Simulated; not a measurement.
**SiS2 (1T monolayer): band edges against the vacuum level**

Wanted: ionisation potential and electron affinity of SiS2 (1T monolayer) from density functionals and G0W0.

Main program and level: unnamed code; density functionals and G0W0, plane waves, PAW, Coulomb interaction cut off across the vacuum.

Most raw output is cut from this account.

## 1. Starting point

The cell holds 3 atoms: 1 Si and 2 S. Cell: a = 3.301 Å, b = 3.301 Å, c = 28.500 Å, α = 90.0°, β = 90.0°, γ = 120.0°. Vacuum lies along c.

The structure was relaxed with PBE. The runs that relaxed it are not among those shown. The Coulomb interaction is cut off across the vacuum.

## 2. PBE, 6×6×1 mesh

The cheap functional maps the bands first; the places of the edges decide which points the dearer methods must see.

This step: DFT, PBE, plane waves, PAW; PAW set soft_1.

Contents of input.yaml:

```yaml
crystal:
  lattice:
    - [3.3007335423, 0.0, 0.0]
    - [-1.6503667711, 2.8585190987, 0.0]
    - [0.0, 0.0, 28.5]
  atoms:
    - { symbol: Si, position: [0.0, 0.0, 0.5] }
    - { symbol: S, position: [0.3333333333, 0.6666666667, 0.5464422457] }
    - { symbol: S, position: [0.6666666667, 0.3333333333, 0.4535577543] }
  periodic: [true, true, false]
kpoints:
  mp_grid: { grid: [6, 6, 1] }
  band_path:
    path:
      - [0, 0, 0]
      - [0.5, 0, 0]
      - [0.3333333333333, 0.3333333333333, 0]
      - [0, 0, 0]
    npoints: 10
hamiltonian:
  xc: pbe
  pseudopotentials: { kind: paw, paw: { folder: soft_1 } }
scf:
  occupations: { method: fermi_dirac, width: 0.02 }
  n_extra_bands: 5
output:
  eigenvalues: true
  write_density: true
  write_potential: true
  elf: true
  volumetric_format: npy
```

Launch:

```console
$ dft run input.yaml --threads 4 --pin off --max-ram 17510MiB --backend cpu --events-out ev --progress --plain --runs-dir out
```

Wall time 1.6 s (4 threads of Arm Neoverse V1, shared host); peak memory 0.43 GiB; 5.5 s of CPU time.

This step gave:

```yaml
filled_bands: 8
gap: 1.394 eV
valence_top_at: k = (0.150, 0.000, 0.000)
conduction_bottom_at: M
least_direct_gap: 1.984 eV
cell_height: 28.5 Å
thickness_between_outer_atoms: 2.647 Å
ionisation_potential_top_face: 6.469 eV
electron_affinity_top_face: 5.075 eV
```

The gap is indirect, with the least direct gap 0.59 eV higher.

The planar mean of the electrostatic potential energy by height above the sheet's middle:

```
height above the sheet's middle (Å)  planar mean of the electrostatic potential energy (eV)
                              -8.31                                                       0
                              -7.87                                                       0
                              -7.42                                                       0
                              -6.98                                                       0
                              -6.53                                                       0
                              -6.09                                                 -2.5e-5
                              -5.64                                                 -6.8e-5
                              -5.20                                                 -2.9e-4
                              -4.75                                                -0.00111
                              -4.30                                                -0.00438
                              -3.86                                                 -0.0173
                              -3.41                                                 -0.0688
                              -2.97                                                  -0.277
                              -2.52                                                   -1.13
                              -2.08                                                   -4.66
                              -1.63                                                   -11.9
                              -1.19                                                   -14.1
                              -0.74                                                   -13.2
                              -0.30                                                   -14.1
                               0.30                                                   -14.1
                               0.74                                                   -13.2
                               1.19                                                   -14.1
                               1.63                                                   -11.9
                               2.08                                                   -4.66
                               2.52                                                   -1.13
                               2.97                                                  -0.277
                               3.41                                                 -0.0688
                               3.86                                                 -0.0173
                               4.30                                                -0.00438
                               4.75                                                -0.00111
                               5.20                                                 -2.9e-4
                               5.64                                                 -6.8e-5
                               6.09                                                 -2.5e-5
                               6.53                                                       0
                               6.98                                                       0
                               7.42                                                       0
                               7.87                                                       0
                               8.31                                                       0
```

## 3. HSE06, 6×6×1 mesh

The screened hybrid is the usual rung above semilocal functionals: a quarter of exact exchange, cut off beyond a few ångström.

This step: DFT, HSE06, plane waves, PAW; PAW set soft_1.

Contents of input.yaml:

```yaml
crystal:
  lattice:
    - [3.3007335423, 0.0, 0.0]
    - [-1.6503667711, 2.8585190987, 0.0]
    - [0.0, 0.0, 28.5]
  atoms:
    - { symbol: Si, position: [0.0, 0.0, 0.5] }
    - { symbol: S, position: [0.3333333333, 0.6666666667, 0.5464422457] }
    - { symbol: S, position: [0.6666666667, 0.3333333333, 0.4535577543] }
  periodic: [true, true, false]
kpoints:
  mp_grid: { grid: [6, 6, 1] }
  band_path:
    path:
      - [0.0, 0.0, 0.0]
      - [0.5, 0.0, 0.0]
      - [0.3333333333, 0.3333333333, 0.0]
      - [0.15, 0.0, 0.0]
    npoints: 1
hamiltonian:
  xc: hse06
  pseudopotentials: { kind: paw, paw: { folder: soft_1 } }
scf:
  occupations: { method: fixed }
  n_extra_bands: 5
  convergence: { dr2_threshold: 1.0e-10 }
output:
  eigenvalues: true
```

The job ended after 37 s (4 threads; peak memory 2.7 GiB; 2.3 min of CPU time).

This step gave:

```yaml
gap: 2.253 eV
valence_top_at: k = (0.150, 0.000, 0.000)
conduction_bottom_at: M
least_direct_gap: 2.892 eV
cell_height: 28.5 Å
thickness_between_outer_atoms: 2.647 Å
ionisation_potential_top_face: 7.082 eV
electron_affinity_top_face: 4.830 eV
exact_exchange_fraction: 0.25
```

The gap stands +0.86 eV against PBE.

## 4. PBE0, 6×6×1 mesh

PBE0 keeps its quarter of exact exchange at all distances, which suits crystals with ε∞ near 4 best.

This step: DFT, PBE0, plane waves, PAW; PAW set soft_1.

input.yaml: that of step 3 with these lines changed.

```diff
@@ -20,3 +20,3 @@
 hamiltonian:
-  xc: hse06
+  xc: pbe0
   pseudopotentials: { kind: paw, paw: { folder: soft_1 } }
@@ -25,3 +25,2 @@
   n_extra_bands: 5
-  convergence: { dr2_threshold: 1.0e-10 }
 output:
```

It took 33 s on 4 threads; peak memory 2.7 GiB.

This step gave:

```yaml
gap: 2.959 eV
valence_top_at: k = (0.150, 0.000, 0.000)
conduction_bottom_at: M
least_direct_gap: 3.610 eV
ionisation_potential_top_face: 7.443 eV
electron_affinity_top_face: 4.484 eV
```

The gap stands +1.56 eV against PBE.

## 5. G0W0@PBE, 93 bands, 6×6×1 mesh

Now the one-shot GW correction: screening in the RPA, then the self-energy of the levels asked for. This step takes PAW set soft_1 files.

This step: G0W0 on PBE, plane waves, PAW; PAW set soft_1.

Contents of input.yaml:

```yaml
crystal:
  lattice:
    - [3.3007335423, 0.0, 0.0]
    - [-1.6503667711, 2.8585190987, 0.0]
    - [0.0, 0.0, 28.5]
  atoms:
    - { symbol: Si, position: [0.0, 0.0, 0.5] }
    - { symbol: S, position: [0.3333333333, 0.6666666667, 0.5464422457] }
    - { symbol: S, position: [0.6666666667, 0.3333333333, 0.4535577543] }
  periodic: [true, true, false]
kpoints:
  mp_grid: { grid: [6, 6, 1] }
hamiltonian:
  xc: pbe
  pseudopotentials: { kind: paw, paw: { folder: soft_1 } }
scf:
  occupations: { method: fixed }
gw:
  n_empty_bands: 85
  ecut_chi: 27.0
  qp_bands: [v2, c2]
  qp_kpoints: band_edges
  screening: { model: contour_deformation }
```

The job ended after 9.1 s (4 threads; peak memory 0.54 GiB; 34 s of CPU time).

This step gave:

```yaml
bands_summed: 93
plane_waves_in_the_screening_matrix: 103
g0w0_gap_on_the_mesh: 2.697 eV
k_of_the_valence_top: 0, 0.1667, 0
k_of_the_conduction_bottom: 0, -0.5, 0
starting_gap_on_the_mesh: 1.406 eV
least_direct_g0w0_gap_on_the_computed_points: 3.358 eV
```

The gap on the mesh goes from 1.41 eV to 2.70 eV, a correction of +1.29 eV. Between the two edge states, bare exchange in place of the xc potential would open the gap by 6.35 eV, and correlation takes back 5.06 eV.

## 6. G0W0@PBE, 250 bands, 6×6×1 mesh

Another rung: the empty bands reach about as high as the screening cutoff, so the two stay in balance.

input.yaml: that of step 5 with these lines changed.

```diff
@@ -18,4 +18,4 @@
 gw:
-  n_empty_bands: 85
-  ecut_chi: 27.0
+  n_empty_bands: 242
+  ecut_chi: 54.0
   qp_bands: [v2, c2]
```

Run time: 34 s. Hardware: 4 threads; peak memory 1.2 GiB; 2.1 min of CPU time.

This step gave:

| Quantity | Value |
| --- | --- |
| bands summed | 250 |
| plane waves in the screening matrix | 197 |
| G0W0 gap on the mesh | 2.766 eV |
| k of the valence top | 0, 0.1667, 0 |
| k of the conduction bottom | 0, -0.5, 0 |
| starting gap on the mesh | 1.406 eV |
| least direct G0W0 gap on the computed points | 3.405 eV |

Against the run with 6×6×1 mesh, 85 empty bands, screening to 27 eV, PAW set soft_1 files, the gap moves by +0.07 eV.

## 7. G0W0@PBE, 529 bands, 6×6×1 mesh

input.yaml: that of step 6 with these lines changed.

```diff
@@ -17,5 +17,6 @@
   occupations: { method: fixed }
+  convergence: { dr2_threshold: 1.0e-10 }
 gw:
-  n_empty_bands: 242
-  ecut_chi: 54.0
+  n_empty_bands: 521
+  ecut_chi: 90.0
   qp_bands: [v2, c2]
```

It took 2.4 min on 4 threads; peak memory 2.8 GiB; 9.5 min of CPU time.

This step gave:

* bands summed: 529
* plane waves in the screening matrix: 555
* G0W0 gap on the mesh: 2.886 eV
* k of the valence top: 0, 0.1667, 0
* k of the conduction bottom: 0, -0.5, 0
* starting gap on the mesh: 1.406 eV
* least direct G0W0 gap on the computed points: 3.501 eV

Against the run with 6×6×1 mesh, 242 empty bands, screening to 54 eV, PAW set soft_1 files, the gap moves by +0.12 eV.

## 8. G0W0@PBE, 965 bands, 6×6×1 mesh

input.yaml: that of step 7 with these lines changed.

```diff
@@ -17,6 +17,5 @@
   occupations: { method: fixed }
-  convergence: { dr2_threshold: 1.0e-10 }
 gw:
-  n_empty_bands: 521
-  ecut_chi: 90.0
+  n_empty_bands: 957
+  ecut_chi: 135.0
   qp_bands: [v2, c2]
```

Elapsed: 10 min, on 4 threads; peak memory 6.3 GiB; 41 min of CPU time.

Numbers from this step:

- bands summed: 965
- plane waves in the screening matrix: 961
- G0W0 gap on the mesh: 2.970 eV
- k of the valence top: 0, 0.1667, 0
- k of the conduction bottom: 0, -0.5, 0
- starting gap on the mesh: 1.406 eV
- least direct G0W0 gap on the computed points: 3.572 eV

Against the run with 6×6×1 mesh, 521 empty bands, screening to 90 eV, PAW set soft_1 files, the gap moves by +0.08 eV.

## 9. Edges on one scale

Energies in eV below the vacuum level of the top face. Times are wall times on 4 threads of Arm Neoverse V1, shared host, good to a factor of about two.

```
              level   mesh  ionisation potential  electron affinity  difference     time
                PBE  6×6×1                  6.47               5.07        1.39    1.6 s
              HSE06  6×6×1                  7.08               4.83        2.25     37 s
               PBE0  6×6×1                  7.44               4.48        2.96     33 s
 G0W0@PBE, 93 bands  6×6×1                  6.60               3.91        2.70    9.1 s
G0W0@PBE, 250 bands  6×6×1                  6.92               4.16        2.77     34 s
G0W0@PBE, 529 bands  6×6×1                  7.21               4.33        2.89  2.4 min
G0W0@PBE, 965 bands  6×6×1                  7.41               4.44        2.97   10 min
```

## 10. Summary of results

```json
{
 "PBE": "IP 6.47 eV, EA 5.07 eV",
 "HSE06": "IP 7.08 eV, EA 4.83 eV",
 "PBE0": "IP 7.44 eV, EA 4.48 eV",
 "G0W0@PBE, 965 bands (short of the band limit)": "IP 7.41 eV, EA 4.44 eV",
 "estimated G0W0 limit": "IP 7.65 eV, EA 4.57 eV",
 "known limits": "not at the basis limit; coarse mesh for a sheet"
}
```

From 93 to 965 bands the ionisation potential grows by +0.81 eV while the gap changes by +0.27 eV. A line in one over the bands estimates limits of 7.65 eV and 4.57 eV; the pair below gives 7.47 eV for the first, so the estimate is still climbing and is likely low. Absolute G0W0 levels, the valence edge above all, usually converge more slowly with bands than the gap, and all values hold for this one mesh. The mesh in the plane is coarse for a sheet; gap and any exciton binding can still move on denser ones.

[Paths, hosts, dates, memory and timing lines, banners, echoed tables and standing remarks are left out of the program output.]

[Logs are printed without paths, hosts, clocks, repeated set-up lines and the standing remarks that a program may print on its own settings, such as how far it seeks lower states.]

[Runs of the session that timed out or met a known fault of the program may be left out.]

[Cells called generated may have been cut or substituted from an entry of the Crystallography Open Database or the Materials Project.]

[Hosts, paths, dates, database ids (printed as entryN), source tags and the programs' standing remarks are cut or masked in the printed files.]
